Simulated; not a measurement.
## BaY (built on the sites of a database entry of CaIn): cost and accuracy of phonon frequencies

Wanted: the same phonon run on BaY (built on the sites of a database entry of CaIn) at several levels of theory.

Program: an electronic-structure code. Level of theory: DFT PBEsol, scalar-relativistic, plane waves, PAW, in the first sound run; inputs show where later runs differ. Results are calculated unless marked as measured.

The structure was built from a prototype and need not be the compound's stable phase.

## (1) The structure

It takes space group Pm-3m (No. 221, cubic). Conventional cell: a = 4.636 Å, b = 4.636 Å, c = 4.636 Å, α = 90.00°, β = 90.00°, γ = 90.00°. Nearest to Ba lie 8 Y at 4.01 Å. Nearest to Y lie 8 Ba at 4.01 Å. Farther neighbours are not listed.

Structure file:

```cif
data_structure
_symmetry_space_group_name_H-M 'Pm-3m'
_symmetry_Int_Tables_number 221
_cell_length_a 4.6360
_cell_length_b 4.6360
_cell_length_c 4.6360
_cell_angle_alpha 90.000
_cell_angle_beta 90.000
_cell_angle_gamma 90.000
_cell_volume 99.64
loop_
_atom_site_label
_atom_site_type_symbol
_atom_site_symmetry_multiplicity
_atom_site_Wyckoff_symbol
_atom_site_fract_x
_atom_site_fract_y
_atom_site_fract_z
_atom_site_occupancy
Ba1 Ba 1 a 0.00000 0.00000 0.00000 1
Y1 Y 1 b 0.50000 0.50000 0.50000 1
```

## (2) Bringing the structure to rest

Harmonic phonons are second derivatives at a point where the forces vanish, and they are wanted at zero stress, so atoms and cell are relaxed first.

input.yaml

```yaml
crystal:
  lattice:
    - [4.63602, 0.0, 0.0]
    - [0.0, 4.63602, 0.0]
    - [0.0, 0.0, 4.63602]
  atoms:
    - { symbol: Ba, position: [0.0, 0.0, 0.0] }
    - { symbol: "Y", position: [0.5, 0.5, 0.5] }
kpoints:
  mp_grid: { grid: [10, 10, 10] }
hamiltonian:
  xc: pbesol
scf:
  occupations: { method: gaussian, width: 0.1 }
output:
  forces: true
  stress: true
  eigenvalues: true
  write_density: true
  write_potential: true
  elf: true
  volumetric_format: npy
relax:
  adjacent_minimum: "off"
  f_tol: 0.005
  max_steps: 80
  cell: { stress_tol: 0.05 }
```

The run is started by

```console
$ dft run input.yaml --threads 8 --pin off --max-ram 14336MiB --backend cpu --events-out ev --progress --plain --runs-dir out
```

Numbers of over 12 decimals in the logs are rounded to 6 here.

Output:

```text
Engine: dft, aarch64-unknown-linux-gnu
Pseudopotentials: kind: paw
Pseudopotential: Ba, paw, valence charge 10, recommended cutoff 420 eV (normal), Ba.paw
Pseudopotential: Y, paw, valence charge 11, recommended cutoff 420 eV (normal), Y.paw
Functional definition: PBEsol
  exchange = pbesol_x
  correlation = pbesol_c
Crystal: 2 atoms, lattice volume = 99.641 Å³
Basis set: ecut = 420 eV, 1935 PW (Γ), exchange–correlation on 64×64×64 points (8 copies of the dense FFT grid, shifted against one another)
Bands: 15, of which v1, the nominal top of the filled ones, is band 11 counted from 1 (10 counted from 0)
Symmetry: 48 space group operations
Space group: Pm-3m (ITA 221), of the structure as read, at distance tolerance 4.6e-5 Å
k-points: 56 of 1000
Non-local potential: Ba, projectors of the file, l = 0: 3, l = 1: 2, l = 2: 2, l = 3: 2
Non-local potential: Y, projectors of the file, l = 0: 3, l = 1: 2, l = 2: 2, l = 3: 1
PAW form: soft (Blöchl's): semilocal exchange-correlation on the pseudo side does not see the compensation charge
PAW frozen core: Ba, regenerated for the run's functional, and the local potential with it (the file was generated under x = pbe(κ = 0.804, μ = 0.219515), c = pbe(β = 0.066725))
PAW frozen core: Y, regenerated for the run's functional, and the local potential with it (the file was generated under x = pbe(κ = 0.804, μ = 0.219515), c = pbe(β = 0.066725))
PAW one-centre angular grid: Ba, 194 points (default); XC on 64 Gauss nodes
PAW one-centre angular grid: Y, 590 points (default); XC on 64 Gauss nodes
Initial density: superposition of atomic densities (neutral atoms: chi_scale 0, normalization atom), corrected by the library's trained network
Initial wavefunctions: pseudopotential atomic-orbital guess
Functional: x = pbesol(κ = 0.804, μ = 0.123457), c = pbesol(β = 0.046)
SCF iter   1: F=—  HF=-9656.844456 eV  |F-HF|=—  |Δ(HF+E_count)|=         —  Δρ=3.46e-3  dr2=2.43e-2  ethr=1.77e-3  ⟨swp⟩=6.6  Hψ=5061  notcnv=0
preconditioner: auto → Kerker (q_TF=auto, 2.105 Å⁻¹)  [metal: Δε(μ)=0.004 eV  Ē_g=2.050 eV  σ=0.100 eV  W_gap=0.02  n_scr=18 (ndim 8)  ℏωp=8.3 eV  f_vac=0.000  D(μ)=4.78/eV (n_scr^D=32)]
SCF iter   2: F=—  HF=-9656.839069 eV  |F-HF|=—  |Δ(HF+E_count)|=   5.39e-3  Δρ=1.84e-3  dr2=5.73e-3  ethr=1.16e-4  ⟨swp⟩=1.4  Hψ=1411  notcnv=0
SCF iter   3: F=—  HF=-9656.837956 eV  |F-HF|=—  |Δ(HF+E_count)|=   1.11e-3  Δρ=3.78e-4  dr2=1.62e-4  ethr=2.73e-5  ⟨swp⟩=2.1  Hψ=997  notcnv=0
SCF iter   4: F=—  HF=-9656.837966 eV  |F-HF|=—  |Δ(HF+E_count)|=   9.36e-6  Δρ=8.83e-5  dr2=9.50e-6  ethr=7.73e-7  ⟨swp⟩=2.7  Hψ=1351  notcnv=0
SCF iter   5: F=—  HF=-9656.837961 eV  |F-HF|=—  |Δ(HF+E_count)|=   5.12e-6  Δρ=1.93e-5  dr2=4.13e-7  ethr=4.53e-8  ⟨swp⟩=2.0  Hψ=1159  notcnv=0
SCF iter   6: F=-9656.837961 eV  HF=-9656.837961 eV  |F-HF|=4.13e-10  |Δ(HF+E_count)|=   6.18e-8  Δρ=3.64e-6  dr2=1.57e-8  ethr=4.76e-10  ⟨swp⟩=10.2  Hψ=6677  notcnv=0
SCF 1 converged in 6 iterations: F = -9656.837961 eV  dr2 = 1.57e-8
  greatest PAW one-centre occupation: 0.993 electrons in one spin orbital (limit 2), on the Y atom at site 1 (counted from 0), in its partial waves of l = 0
relax step   1: F+E_penalty+E_count = -9656.83796058 eV  Δ(F+E_penalty+E_count) = +0.000e0 eV  max|allowed force component| = 7.067e-29 eV/Å  Δτ_max = 0.0000 Å  P = -3.085 GPa  Ω = 99.641 Å³  (6 SCF iters, dr2 threshold 1.00e-7 eV, accepted)
Crystal: 2 atoms, lattice volume = 91.081 Å³
Basis set: ecut = 420 eV, 1791 PW (Γ), exchange–correlation on 64×64×64 points (8 copies of the dense FFT grid, shifted against one another)
Initial density: handed on by an earlier stage of this run
Initial wavefunctions: those handed on with the density
iter 1 solved again at ethr=1.80e-5 eV; its pass at ethr=3.10e-3 eV (dr2=3.78e-3 eV) is discarded
SCF iter   1: F=—  HF=-9656.978173 eV  |F-HF|=—  |Δ(HF+E_count)|=         —  Δρ=1.62e-3  dr2=3.91e-3  ethr=1.80e-5  ⟨swp⟩=2.6  Hψ=6533  notcnv=0
preconditioner: auto → Kerker (q_TF=auto, 2.136 Å⁻¹)  [metal: Δε(μ)=0.005 eV  Ē_g=2.141 eV  σ=0.100 eV  W_gap=0.03  n_scr=18 (ndim 8)  ℏωp=8.7 eV  f_vac=0.000  D(μ)=4.56/eV (n_scr^D=32)]
SCF iter   2: F=—  HF=-9656.977595 eV  |F-HF|=—  |Δ(HF+E_count)|=   5.77e-4  Δρ=9.37e-4  dr2=1.22e-3  ethr=1.80e-5  ⟨swp⟩=1.7  Hψ=894  notcnv=0
SCF iter   3: F=—  HF=-9656.977423 eV  |F-HF|=—  |Δ(HF+E_count)|=   1.72e-4  Δρ=1.54e-4  dr2=2.43e-5  ethr=5.83e-6  ⟨swp⟩=3.0  Hψ=1408  notcnv=0
SCF iter   4: F=—  HF=-9656.977432 eV  |F-HF|=—  |Δ(HF+E_count)|=   9.46e-6  Δρ=3.40e-5  dr2=1.17e-6  ethr=1.16e-7  ⟨swp⟩=2.4  Hψ=1302  notcnv=0
SCF iter   5: F=-9656.977433 eV  HF=-9656.977433 eV  |F-HF|=2.17e-9  |Δ(HF+E_count)|=   2.83e-7  Δρ=5.44e-6  dr2=3.16e-8  ethr=9.52e-10  ⟨swp⟩=10.1  Hψ=6818  notcnv=0
SCF 2 converged in 5 iterations: F = -9656.977433 eV  dr2 = 3.16e-8
relax step   2: F+E_penalty+E_count = -9656.97743251 eV  Δ(F+E_penalty+E_count) = -1.395e-1 eV  max|allowed force component| = 4.536e-30 eV/Å  Δτ_max = 0.0000 Å  P = -2.066 GPa  Ω = 91.081 Å³  energy of the carried Pulay correction = +7.913e-5 eV  (5 SCF iters, dr2 threshold 2.00e-7 eV, accepted)
Crystal: 2 atoms, lattice volume = 78.033 Å³
Basis set: ecut = 420 eV, 1503 PW (Γ), exchange–correlation on 64×64×64 points (8 copies of the dense FFT grid, shifted against one another)
iter 1 solved again at ethr=5.31e-5 eV; its pass at ethr=3.10e-3 eV (dr2=1.11e-2 eV) is discarded
SCF iter   1: F=—  HF=-9657.054427 eV  |F-HF|=—  |Δ(HF+E_count)|=         —  Δρ=3.47e-3  dr2=1.11e-2  ethr=5.31e-5  ⟨swp⟩=1.5  Hψ=6397  notcnv=0
preconditioner: auto → Kerker (q_TF=auto, 2.192 Å⁻¹)  [metal: Δε(μ)=0.014 eV  Ē_g=8.868 eV  σ=0.100 eV  W_gap=0.08  n_scr=18 (ndim 8)  ℏωp=13.9 eV  f_vac=0.000  D(μ)=3.98/eV (n_scr^D=32)]
SCF iter   2: F=—  HF=-9657.052348 eV  |F-HF|=—  |Δ(HF+E_count)|=   2.08e-3  Δρ=2.02e-3  dr2=3.99e-3  ethr=5.29e-5  ⟨swp⟩=1.0  Hψ=841  notcnv=0
SCF iter   3: F=—  HF=-9657.051282 eV  |F-HF|=—  |Δ(HF+E_count)|=   1.07e-3  Δρ=2.67e-4  dr2=4.01e-5  ethr=1.90e-5  ⟨swp⟩=2.1  Hψ=1371  notcnv=0
SCF iter   4: F=—  HF=-9657.051284 eV  |F-HF|=—  |Δ(HF+E_count)|=   2.73e-6  Δρ=5.58e-5  dr2=3.75e-6  ethr=1.91e-7  ⟨swp⟩=2.8  Hψ=1410  notcnv=0
SCF iter   5: F=-9657.051284 eV  HF=-9657.051284 eV  |F-HF|=2.15e-8  |Δ(HF+E_count)|=   3.28e-7  Δρ=1.56e-5  dr2=1.66e-7  ethr=9.52e-10  ⟨swp⟩=8.1  Hψ=7149  notcnv=0
SCF 3 converged in 5 iterations: F = -9657.051284 eV  dr2 = 1.66e-7
relax step   3: F+E_penalty+E_count = -9657.05128393 eV  Δ(F+E_penalty+E_count) = -7.385e-2 eV  max|allowed force component| = 1.058e-29 eV/Å  Δτ_max = 0.0000 Å  P = +0.556 GPa  Ω = 78.033 Å³  energy of the carried Pulay correction = +2.145e-4 eV  (5 SCF iters, dr2 threshold 2.00e-7 eV, accepted)
[...]
relax step   4: F+E_penalty+E_count = -9657.05470675 eV  Δ(F+E_penalty+E_count) = -3.423e-3 eV  max|allowed force component| = 9.959e-30 eV/Å  Δτ_max = 0.0000 Å  P = -0.088 GPa  Ω = 80.475 Å³  energy of the carried Pulay correction = +1.877e-4 eV  (5 SCF iters, dr2 threshold 2.00e-7 eV, accepted)
[...]
relax step   5: F+E_penalty+E_count = -9657.05480777 eV  Δ(F+E_penalty+E_count) = -1.010e-4 eV  max|allowed force component| = 1.765e-29 eV/Å  Δτ_max = 0.0000 Å  P = -0.003 GPa  Ω = 80.133 Å³  energy of the carried Pulay correction = +1.914e-4 eV  (4 SCF iters, dr2 threshold 1.93e-8 eV, accepted)
Basis set: ecut = 420 eV, 1551 PW (Γ), exchange–correlation on 60×60×60 points (8 copies of the dense FFT grid, shifted against one another)
Initial wavefunctions: pseudopotential atomic-orbital guess (no wavefunctions were taken with the density)
iter 1 solved again at ethr=7.82e-8 eV; its pass at ethr=3.10e-3 eV (dr2=1.64e-5 eV) is discarded
SCF iter   1: F=—  HF=-9657.054650 eV  |F-HF|=—  |Δ(HF+E_count)|=         —  Δρ=3.54e-5  dr2=8.98e-8  ethr=7.82e-8  ⟨swp⟩=3.1  Hψ=7597  notcnv=0
preconditioner: auto → Kerker (q_TF=auto, 2.183 Å⁻¹)  [metal: Δε(μ)=0.012 eV  Ē_g=8.883 eV  σ=0.100 eV  W_gap=0.07  n_scr=18 (ndim 8)  ℏωp=13.8 eV  f_vac=0.000  D(μ)=4.06/eV (n_scr^D=32)]
SCF iter   2: F=—  HF=-9657.054645 eV  |F-HF|=—  |Δ(HF+E_count)|=   4.12e-6  Δρ=1.84e-5  dr2=2.49e-8  ethr=4.28e-10  ⟨swp⟩=2.5  Hψ=1397  notcnv=0
SCF iter   3: F=—  HF=-9657.054645 eV  |F-HF|=—  |Δ(HF+E_count)|=   5.69e-8  Δρ=6.62e-7  dr2=1.93e-10  ethr=1.19e-10  ⟨swp⟩=2.2  Hψ=1441  notcnv=0
SCF iter   4: F=—  HF=-9657.054645 eV  |F-HF|=—  |Δ(HF+E_count)|=  3.27e-11  Δρ=2.64e-7  dr2=3.81e-11  ethr=1.00e-12  ⟨swp⟩=6.8  Hψ=4515  notcnv=0
SCF iter   5: F=-9657.054645 eV  HF=-9657.054645 eV  |F-HF|=1.82e-12  |Δ(HF+E_count)|=  1.46e-11  Δρ=4.78e-8  dr2=1.83e-12  ethr=1.00e-12  ⟨swp⟩=5.1  Hψ=3475  notcnv=0
SCF 6 converged in 5 iterations: F = -9657.054645 eV  dr2 = 1.83e-12
relax step   6: F+E_penalty+E_count = -9657.05464548 eV  Δ(F+E_penalty+E_count) = +1.623e-4 eV  max|allowed force component| = 9.466e-30 eV/Å  Δτ_max = 0.0000 Å  P = -0.004 GPa  Ω = 80.133 Å³  stress off target by 3.57e-3 GPa  SCF on the basis re-selected at this cell (its energy is not comparable with the rows above)  (5 SCF iters)
basis re-selected at this cell: Δ(F+E_penalty+E_count) = +1.623e-4 eV, ΔP = -0.001 GPa vs the last step (what re-selecting the basis moved, of the pressure what is left beyond the Pulay correction that the steps carried, after the strain that the cell walked since its last selection, with what the two solves' SCF thresholds leave and, on support functions, any second-order correction that the steps lacked; it is no measure of the basis error at this ecutwfc). The dense FFT grid was sized anew with the basis: this SCF ran on 30×30×30 points, the steps before it on 32×32×32, so part of this shift can come from that change (see relax.cell in the input reference). [rest of the remark cut]
SCF converged after 5 iterations
Free energy (F): -9657.054645 eV
Harris-Foulkes:  -9657.054645 eV  (|F-HF|=1.82e-12)
Internal energy: -9657.034350 eV  (E = F + TS)
E sigma→0 (E₀):  -9657.044498 eV
Entropy (-TS):   -0.020295 eV (-10.148 meV/atom)
Fermi energy:    8.551905 eV
--- Per-component energies (eV) ---
  E_band       = -185.684946
  E_kinetic    = 471.908979
  E_local      = -949.556103  (includes V_loc(G=0)·N_el)
  E_nonlocal   = 110.924073
  E_hartree    = 302.318167
  E_xc         = -336.995419
  E_vxc        = -331.804457  (∫ρ·V_xc dr)
  E_paw        = -7914.138184  (= ΣΔE_a)
  E_vpaw       = -91.793780  (= ΣTr[D̂ρ^β])
  E_aug_tail   = 0.000000  (compensation charges beyond the density's cutoff)
  E_ewald      = -1341.796070
  E_core_change = 0.300206  (= ΣΔE_core)
  E_smearing   = -0.020295  (= −TS)
  E_closure    = -0.000000  (closes the sum)
  Σ components = -9657.054645   (vs F -9657.054645, Δ=0.00e0)
--- Forces (eV/Å), atoms counted from 1 ---
  atom   1  Ba     0.00000000     0.00000000    -0.00000000
  atom   2  Y     -0.00000000     0.00000000     0.00000000
  max |Σ_I F_I| component: 1.89e-29 eV/Å
--- Stress (GPa, compression-positive) ---
       -0.003568      -0.000000      -0.000000
       -0.000000      -0.003568       0.000000
       -0.000000       0.000000      -0.003568
  P = ⅓ Tr σ = -0.0036 GPa (-0.036 kbar)
--- Band table (eV; the first three rows and the last of 56) ---
  k-point 0: bands = [... 7 lower, -4.3254, 4.8950, 7.3820, 7.3820, 10.2022, 10.2022, 10.2022, 12.2996]
  k-point 1: bands = [... 7 lower, -4.3237, 5.0329, 7.4480, 7.4852, 10.1696, 10.1696, 10.2443, 12.0156]
  k-point 2: bands = [... 7 lower, -4.3192, 5.4227, 7.6437, 7.7400, 10.1021, 10.1021, 10.3635, 11.3682]
  k-point 55: bands = [... 7 lower, -4.6538, 8.4289, 8.4289, 8.4289, 9.3656, 9.3656, 9.3656, 11.5030]
--- Relaxed structure (5 steps of the walk, 5 accepted, 1 SCFs on fresh bases) ---
  F+E_penalty+E_count = -9657.05464548 eV   max|allowed force component| = 9.466e-30 eV/Å   (the final SCF, on the basis selected at the relaxed cell)
  cell:  # Å, volume = 80.1332 Å³
    - [4.311260, 0, 0.0]
    - [0, 4.311260, 0]
    - [0, 0, 4.311260]
  atoms:
    - { symbol: Ba, position: [0, 0, 0] }
    - { symbol: Y, position: [0.500000, 0.500000, 0.500000] }
```

Wall time 8 s (8 threads of Arm Neoverse N1, shared host); peak memory 0.52 GiB.

Step by step:

```tsv
step	energy less that of the first step (eV)	largest force component (eV/Å)	pressure (GPa)	volume (Å³)
1	0.0000	0.0000	-3.09	99.64
2	-0.1395	0.0000	-2.07	91.08
3	-0.2133	0.0000	0.56	78.03
4	-0.2167	0.0000	-0.09	80.48
5	-0.2168	0.0000	0.00	80.13
6*	-0.2167	0.0000	0.00	80.13
```

Relaxation steps marked * repeat the geometry before them on a plane-wave basis chosen anew for their cell, so energy and pressure can jump there.

The run keeps the 48 symmetry operations that it works with, so distortions that break them were not tested.

```tsv
conventional cell, symmetrised	before	after	change
a (Å)	4.636	4.311	-7.0 %
b (Å)	4.636	4.311	-7.0 %
c (Å)	4.636	4.311	-7.0 %
volume (Å³/atom)	49.82	40.07	-19.6 %
```

Final coordinates:

```cif
data_structure
_symmetry_space_group_name_H-M 'P 1'
_symmetry_Int_Tables_number 1
_cell_length_a 4.3113
_cell_length_b 4.3113
_cell_length_c 4.3113
_cell_angle_alpha 90.000
_cell_angle_beta 90.000
_cell_angle_gamma 90.000
_cell_volume 80.13
loop_
_atom_site_label
_atom_site_type_symbol
_atom_site_fract_x
_atom_site_fract_y
_atom_site_fract_z
_atom_site_occupancy
Ba1 Ba 0.00000 0.00000 0.00000 1
Y2 Y 0.50000 0.50000 0.50000 1
```

This step gave:

```yaml
pressure: -0.003568 GPa
volume_per_atom: 40.07 Å³
gap_on_the_k_mesh: 0 eV
```

Electrostatic potential energy in the ac plane at fractional y = 0.000, with atoms of Ba within 0.2 Å of it. With pseudopotentials it is smooth inside the atoms' cores, unlike the true potential.

Ten even steps from '0' (-35 eV) to '9' (12 eV), each cell a mean:
```
00158999987300
01368999997520
34689999998753
67889999999877
88999999999998
99999999999999
99999999999999
99999999999999
99999999999999
78899999999988
45789999998865
12478999998631
00258999987410
00147999986300
```
Columns run along a (4.3 Å; values clipped at the 3rd and 97th percentile), rows up along c (4.3 Å). Atoms in or near the plane, at fractional coordinates: Ba at (0.00, 0.00).

Valence density in the ac plane at fractional y = 0.000, with atoms of Ba within 0.2 Å of it. It is the smooth field of the valence electrons, not physical close to the nuclei.

Ten even steps from '0' (0.1 e/Å³) to '9' (1.3 e/Å³), each cell a mean:
```
47951000002796
99731000001599
76310000000257
22100000000012
00000000000000
00000000000000
00000000000000
00000000000000
00000000000000
11000000000011
54210000000135
99620000001379
68941000002697
26951000002794
```
Columns run along a (4.3 Å), rows up along c (4.3 Å). Atoms in or near the plane, at fractional coordinates: Ba at (0.00, 0.00).

ELF in the ac plane at fractional y = 0.000, with atoms of Ba within 0.2 Å of it. It is the smooth field of the valence electrons, not physical close to the nuclei.

Values, 14 rows by 14 columns, each cell a mean:
```
0.09 0.37 0.82 0.79 0.45 0.15 0.15 0.18 0.14 0.22 0.60 0.84 0.69 0.22
0.59 0.75 0.85 0.69 0.33 0.15 0.19 0.24 0.17 0.17 0.46 0.78 0.83 0.69
0.85 0.83 0.72 0.44 0.19 0.18 0.30 0.37 0.26 0.15 0.25 0.55 0.78 0.84
0.63 0.56 0.38 0.21 0.17 0.30 0.47 0.53 0.42 0.23 0.17 0.25 0.46 0.60
0.24 0.20 0.16 0.17 0.29 0.50 0.63 0.67 0.60 0.41 0.23 0.15 0.17 0.22
0.13 0.14 0.19 0.31 0.49 0.65 0.73 0.75 0.71 0.60 0.42 0.26 0.17 0.14
0.17 0.19 0.28 0.42 0.59 0.71 0.76 0.77 0.75 0.67 0.53 0.37 0.24 0.18
0.14 0.16 0.23 0.36 0.53 0.68 0.75 0.76 0.73 0.63 0.47 0.30 0.19 0.15
0.16 0.15 0.15 0.21 0.37 0.57 0.68 0.71 0.65 0.50 0.30 0.18 0.15 0.15
0.49 0.41 0.26 0.17 0.19 0.37 0.53 0.59 0.49 0.29 0.17 0.19 0.33 0.45
0.81 0.77 0.61 0.34 0.17 0.21 0.36 0.42 0.31 0.17 0.21 0.44 0.69 0.79
0.78 0.83 0.83 0.61 0.26 0.15 0.23 0.28 0.19 0.16 0.38 0.72 0.85 0.82
0.21 0.50 0.83 0.77 0.41 0.15 0.16 0.19 0.14 0.20 0.56 0.83 0.75 0.37
0.02 0.21 0.78 0.81 0.49 0.16 0.14 0.17 0.13 0.24 0.63 0.85 0.59 0.09
```
Columns run along a (4.3 Å), rows up along c (4.3 Å). Atoms in or near the plane, at fractional coordinates: Ba at (0.00, 0.00).

In this step the volume went from 49.82 to 40.07 Å³/atom.

## (3) Bringing the structure to rest

The relaxation is repeated from its end on the same settings, as a check that it has come to rest.

Changes to input.yaml since step 2:

```diff
@@ -2,5 +2,5 @@
   lattice:
-    - [4.63602, 0.0, 0.0]
-    - [0.0, 4.63602, 0.0]
-    - [0.0, 0.0, 4.63602]
+    - [4.311260134, 0.0, 0.0]
+    - [0.0, 4.311260134, 0.0]
+    - [0.0, 0.0, 4.311260134]
   atoms:
```

Output:

```text
[...]
Crystal: 2 atoms, lattice volume = 80.133 Å³
Basis set: ecut = 420 eV, 1551 PW (Γ), exchange–correlation on 60×60×60 points (8 copies of the dense FFT grid, shifted against one another)
Bands: 15, of which v1, the nominal top of the filled ones, is band 11 counted from 1 (10 counted from 0)
Symmetry: 48 space group operations
[...]
k-points: 56 of 1000
[...]
k-point 55: bands = [... 7 lower, -4.6538, 8.4289, 8.4289, 8.4289, 9.3656, 9.3656, 9.3656, 11.5030]
--- Relaxed structure (1 steps of the walk, 1 accepted, 1 SCFs on fresh bases) ---
[...]
cell:  # Å, volume = 80.1332 Å³
    - [4.311260134, 0.0, 0.0]
    - [0.0, 4.311260134, 0.0]
    - [0.0, 0.0, 4.311260134]
  atoms:
    - { symbol: Ba, position: [0.0, 0.0, 0.0] }
    - { symbol: Y, position: [0.500000, 0.500000, 0.500000] }
[key lines of the parts left out:]
SCF converged after 4 iterations
Free energy (F): -9657.054645 eV
Fermi energy:    8.551905 eV
P = ⅓ Tr σ = -0.0036 GPa (-0.036 kbar)
```

The job ended after 2.5 s (8 threads; peak memory 0.47 GiB).

Little changed from the start: no atom moved by 0.005 Å and no cell edge by 0.1 %.

In this step the volume went from 40.07 to 40.07 Å³/atom.

(Continued in part 2 of 4.)

[Logs are printed without paths, hosts, clocks, repeated set-up lines and the standing remarks that a program may print on its own settings, such as how far it seeks lower states.]

[Hosts, paths, dates, database ids (printed as entryN), source tags and the programs' standing remarks are cut or masked in the printed files.]
